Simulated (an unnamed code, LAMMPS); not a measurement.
# Glassy 74SiO2-21Na2O-5TiO2 (mol %) (117 atoms): cost and accuracy of settings, part 2 of 2

One fixed geometry of glassy 74SiO2-21Na2O-5TiO2 (mol %) (117 atoms) is solved on a ladder of settings. A setting counts as converged where the r.m.s. difference of forces stays under 1 % of the r.m.s. force.

unnamed code; Kohn-Sham DFT, PBE, PAW (set soft_2), plane waves.

The cell: 29 Si, 16 Na, 2 Ti and 70 O. The quench rate of 8 K/ps is orders of magnitude faster than experiment. The network of bonds at the start is that of the classical potential that made the cell. Only the Γ point is sampled in the main run, in a cell whose shortest periodic width is 12 Å.

So far. Step 11 (K-mesh 2×2×2): Forces differ from the reference by 1.9 meV/Å r.m.s., 0.23 % of their size, well within a tolerance of 1 %; the energy by -0.21 meV/atom and the gap by -0.0094 eV. It took 60 s and 11 cycles; the reference's time can't be set against it, since the two runs asked for unlike analyses. Step 12 (A changed input): The fault in the input: a value that the key doesn't take (magnetization.spin_polarized = "many"). The fix is to take out magnetization.spin_polarized.

## 13. Cost against change

Differences are against the plane-wave reference (Kohn-Sham DFT, PBE, PAW (set soft_2), plane waves), whose r.m.s. force component is 0.836 eV/Å. Energies are set beside the reference only for runs with its functional, potentials and electron count. The program adds a Pulay correction for the finite basis to its stress, so pressure follows the cutoff otherwise than in a code without one. Times are for 8 threads of AMD EPYC 9R45, shared host. The reference's time includes grids, which some other runs skip.

```tsv
run	Δ force, r.m.s. (meV/Å)	share of r.m.s. force (%)	Δ energy (meV/atom)	Δ pressure (GPa)	Δ gap (eV)	cycles	time	host memory (GiB)
reference	-	-	-	-	-	11	6.5 s	2.5
accuracy high	0.009	0.0011	0	0	0	13	7.1 s	2.6
cutoff 500 eV	0.413	0.0494	-3.05	0.0112	2.0e-4	11	7.7 s	3.1
functional r2SCAN (500 eV)	129	15.4	-	-4.24	0.276	11	14 s	5.0
dispersion D4 ‡	336	40.2	-	0.260	0	11	6.3 s	2.5
spin polarised §	0.013	0.0016	0	0	-1.0e-4	15	32 s	3.7
support functions low	0.694	0.0829	-4.60	0.0017	5.0e-4	14	45 s	4.5
own harder PAW set (930 eV)	5.06	0.605	-	-0.0639	-0.0028	15	21 s	7.5
k-mesh 2×2×2	1.94	0.232	-0.213	0.0022	-0.0094	11	60 s	12
```

‡ The program warns that the dispersion model switches parameters near this geometry, so part of these differences may be an artefact. § No starting moments were typed, so this run doesn't test for magnetism.

## 14. The reference in detail

The comparisons rest on this run, so its electronic structure is set out here.

Length of the force by element:

```tsv
element	coordination	atoms	mean length of the force (eV/Å)	spread	least	most
Na	all	16	0.373	0.151	0.168	0.606
O	all	70	1.41	0.599	0.360	2.84
Si	all	29	1.52	0.554	0.388	2.72
Ti	all	2	1.26	0.270	0.986	1.53
```

Löwdin charges by element (they lack the spilled electrons, 0.062 e an atom on average):

```tsv
element	coordination	atoms	mean charge (e)	spread	least	most
Na	all	16	0.807	0.0146	0.783	0.837
O	all	70	-0.840	0.0821	-1.04	-0.678
Si	all	29	1.73	0.0558	1.58	1.81
Ti	all	2	1.44	0.0151	1.43	1.46
```

States in the cell by windows of 1 eV, zero at the Fermi level; the larger projections on atomic orbitals stand beside the total:

```tsv
from (eV)	to (eV)	total	O p	Si p	Ti d
-10	-9	13.3	9.4	1.3	0.0
-9	-8	22.5	16.6	3.4	0.1
-8	-7	32.8	25.4	6.2	0.1
-7	-6	19.1	14.3	2.3	1.1
-6	-5	52.6	43.8	4.3	0.6
-5	-4	71.7	63.4	3.4	1.0
-4	-3	73.4	67.2	2.3	0.7
-3	-2	61.5	57.9	1.3	0.3
-2	-1	39.4	37.3	0.8	0.1
-1	0	13.1	12.4	0.3	0.0
0	1	1.4	1.4	0.0	0.0
1	2	6.0	0.9	0.1	4.7
2	3	10.0	1.4	0.2	6.0
3	4	8.2	0.9	0.5	2.5
4	5	13.9	1.3	1.9	1.2
```

With fixed occupations the program's Fermi level is the highest filled level; weight inside the gap is the broadening of levels at its edges.

Between -26 and -10 eV lie 255 more states.

The stored curve holds about 656 of the 704 electrons; the rest, give or take the few that broadening carries across the Fermi level, lie in deeper levels below its range.

The levels nearest the highest filled one (over half full), pooled over k-points and spins:

```tsv
level less the highest filled one (eV)	occupation
-0.817	2
-0.787	2
-0.625	2
-0.544	2
-0.467	2
0	2
1.30	0
1.51	0
1.71	0
2.21	0
2.24	0
2.42	0
```

Valence density in the ac plane at fractional y = 0.363, with atoms of Si and Na and Ti and O within 0.2 Å of it. It is the smooth field of the valence electrons, not physical close to the nuclei.

Values in e/Å³, 13 rows by 16 columns, each cell a mean:
```
 0  0  0  0  1  1  0  0  0  0  0  0  0  1  2  1
 0  0  0  0  0  0  0  0  0  0  0  0  0  0  0  0
 0  0  0  0  0  0  0  0  0  0  0  0  0  0  0  0
 0  0  0  0  0  0  0  1  4  1  0  0  0  0  0  0
 0  0  0  0  0  0  1  0  1  0  0  0  0  0  0  0
 0  0  0  0  0  1 11  2  0  0  0  0  2  1  0  0
 1  3  1  0  0  0  1  0  0  0  0  0  1  1  0  0
 1  3  1  0  0  0  0  0  0  0  0  0  0  0  0  0
 0  0  0  0  0  0  0  0  0  0  0  0  0  0  1  1
 0  0  1  0  0  0  0  0  0  0  0  0  0  0  1  1
 0  0  0  0  0  0  1  0  1  3  2  0  0  0  0  0
 0  0  0  0  0  0  1  1  0  1  1  3  2  0  0  0
 0  0  0  0  0  0  0  0  0  0  0  4  3  2  4  1
```
Columns run along a (11.8 Å), rows up along c (11.8 Å). Atoms in or near the plane, at fractional coordinates: Si at (0.49, 0.22), Na at (0.41, 0.57), Ti at (0.74, 0.06), O at (0.89, 0.01), O at (0.09, 0.46).

Electrostatic potential energy in the ac plane at fractional y = 0.363, with atoms of Si and Na and Ti and O within 0.2 Å of it. With pseudopotentials it is smooth inside the atoms' cores, unlike the true potential.

Ten even steps from '0' (-35 eV) to '9' (10 eV), each cell a mean:
```
899999999853357899999987778841257
589999999866678999999999999986311
479999999999999999999999999986100
689999999999999999999999999997534
899999999999999999999999999999888
999999999999999975699999999999999
999999999999999930179999999999999
999999999999999963499999999999999
999999999998777899999999999999999
999999999987201689999999987899999
999999999986100589999999831389999
997689999988645789999999842489999
950039999998888899999999988899999
961049999999999999999999989999999
876789999999999999999998888999999
877899999999999999999987778999889
988899999999998767889987678999658
999988999999985101589998888999889
999999999999872000355799889999999
999999999999874101400278888999999
999999999999745667721365457899999
999999999998756899987741003789999
999999999987778999998730002653589
999999999874357899999852125600069
```
Columns run along a (11.8 Å; values clipped at the 3rd and 97th percentile), rows up along c (11.8 Å). Atoms in or near the plane, at fractional coordinates: Si at (0.49, 0.22), Na at (0.41, 0.57), Ti at (0.74, 0.06), O at (0.89, 0.01), O at (0.09, 0.46).

Mean Löwdin charges: Na +0.81, O -0.84, Si +1.73, Ti +1.44 e (they miss 1.0 % of the electrons, so they add up to more than the cell's charge). The largest share in the top eV of filled states is O p (97 % of the projected weight), and in the lowest eV of empty states Ti d (79 % of the projected weight).

## 15. Distances and neighbours

These statistics describe the geometry on which the runs were made.

Density 2.44 g/cm³, 13.95 Å³ an atom.

g(r), total and by pair (bins of 0.2 Å):

```tsv
r (Å)	total	O-O	O-Si	O-Na	O-Ti	Si-Si	Si-Na
1.50	1.47	0.00	4.93	0.00	0.00	0.00	0.00
1.70	2.77	0.00	9.35	0.00	0.00	0.00	0.00
1.90	0.21	0.00	0.00	0.00	10.50	0.00	0.00
2.10	0.11	0.00	0.00	0.37	2.26	0.00	0.00
2.30	0.53	0.00	0.00	3.25	0.00	0.00	0.00
2.50	1.17	2.47	0.00	1.47	0.00	0.00	0.21
2.70	1.87	4.49	0.00	1.43	0.00	0.00	0.00
2.90	0.36	0.29	0.04	0.83	0.00	0.89	0.51
3.10	0.88	0.60	0.20	0.77	0.51	5.19	1.62
3.30	0.78	0.66	0.35	0.41	0.00	1.19	3.09
3.50	0.89	0.73	0.81	0.85	0.40	0.00	2.08
3.70	1.02	0.62	1.73	0.81	1.38	0.12	1.22
3.90	1.08	0.73	1.83	0.69	1.19	0.30	1.49
4.10	1.27	0.76	2.36	1.21	1.69	0.55	0.34
4.30	1.07	0.74	1.30	1.23	1.78	1.26	0.98
4.50	0.98	1.04	0.70	1.21	2.75	1.14	0.76
4.70	1.02	1.32	0.67	1.36	1.05	0.70	0.83
4.90	1.16	1.35	0.82	1.33	0.78	1.69	0.82
5.10	1.04	1.57	0.61	0.89	0.18	1.31	0.64
5.30	1.07	1.31	0.89	0.99	0.33	1.27	0.90
5.50	0.83	0.75	0.79	0.75	1.08	1.13	1.29
5.70	0.90	0.75	0.98	0.79	0.86	1.13	1.17
```

A closer look about O62, which bears the longest force: 15 atoms, nearest first, numbered in the order of the input, with positions taken from that point.

```tsv
atom	x	y	z	distance (Å)	Löwdin charge (e)	Fx	Fy	Fz (eV/Å)
O62	0.00	0.00	0.00	0.00	-1.02	0.39	-2.32	1.59
Si10	0.01	1.42	-0.64	1.56	1.58	-1.15	1.22	-0.49
Na30	-1.54	-1.51	-0.27	2.18	0.80	-0.38	0.39	-0.26
Na45	0.12	0.48	2.27	2.32	0.82	-0.11	0.13	-0.14
Na32	0.88	-2.15	0.14	2.33	0.80	0.39	0.28	-0.10
O95	-1.46	1.79	-1.21	2.61	-1.04	-1.60	0.44	-0.67
O104	0.32	2.56	0.57	2.64	-0.84	0.76	-0.08	1.62
O83	1.02	1.64	-1.84	2.67	-1.02	1.74	0.46	-1.99
O94	3.15	-0.40	0.30	3.19	-0.80	-0.74	0.19	-0.31
O64	1.79	-1.68	2.30	3.36	-0.76	-1.76	-1.08	-0.36
O98	-0.74	-2.56	2.07	3.37	-0.78	1.68	0.30	-0.80
O99	-2.74	-0.82	1.84	3.40	-0.82	0.69	0.43	-0.08
O67	0.88	-1.82	-2.77	3.43	-0.82	0.03	2.09	-0.49
Na34	-0.90	0.77	-3.29	3.49	0.78	-0.45	0.12	0.18
O63	-1.80	-1.56	-2.64	3.55	-0.82	0.17	0.92	0.16
```

## 16. Summary of results

```
free energy per atom                             : -744.1029 eV/atom
pressure                                         : 5.092 GPa
r.m.s. force component                           : 0.8363 eV/Å
gap (highest filled to lowest empty level) : 1.297 eV
wall time of the 9 DFT runs                      : 3.3 min
```

Tightening the reference moves its forces by 0.049 % with a cutoff of 500 eV, 0.23 % with the k-mesh 2×2×2 and 0.0011 % with the preset high at the same cutoff, within the tolerance. Of the other numerical variants, support functions low (0.083 %) stays within 1 % of the reference. Dispersion D4 (40 %) is in doubt, since the dispersion model switches parameters near this geometry. Among the changes of functional, dispersion, potentials or spin set against this reference that can be judged, functional r2SCAN (500 eV) moves the forces most, by 129 meV/Å r.m.s. (15 %). Left aside here: dispersion D4 (336 meV/Å) and spin polarised (0.013 meV/Å). At 117 atoms the run with support functions low takes roughly 6.8 times the time of plane waves (whose run also made extra analyses, so the like-for-like ratio is larger), in 14 SCF cycles against 11. Differences between support functions and plane waves include what basis error the plane-wave run still has.

Between filled and empty levels lie 1.30 eV (at Γ alone); a semilocal functional tends to put such gaps too low. In a disordered cell it changes from sample to sample, and tail or defect levels can set it.

**Limits.** The geometry was minimised with a classical potential after classical dynamics and isn't relaxed at this level: its force components are 0.84 eV/Å r.m.s. The stress is far from hydrostatic: its diagonal is 7.2, 3.2, 4.9 GPa, compression counted positive. The pressure of 5.1 GPa belongs to a cell and atoms that aren't relaxed at this level.

[Logs are printed without paths, hosts, clocks, repeated set-up lines and the standing remarks that a program may print on its own settings, such as how far it seeks lower states.]

[Hosts, paths, dates, database ids (printed as entryN), source tags and the programs' standing remarks are cut or masked in the printed files.]
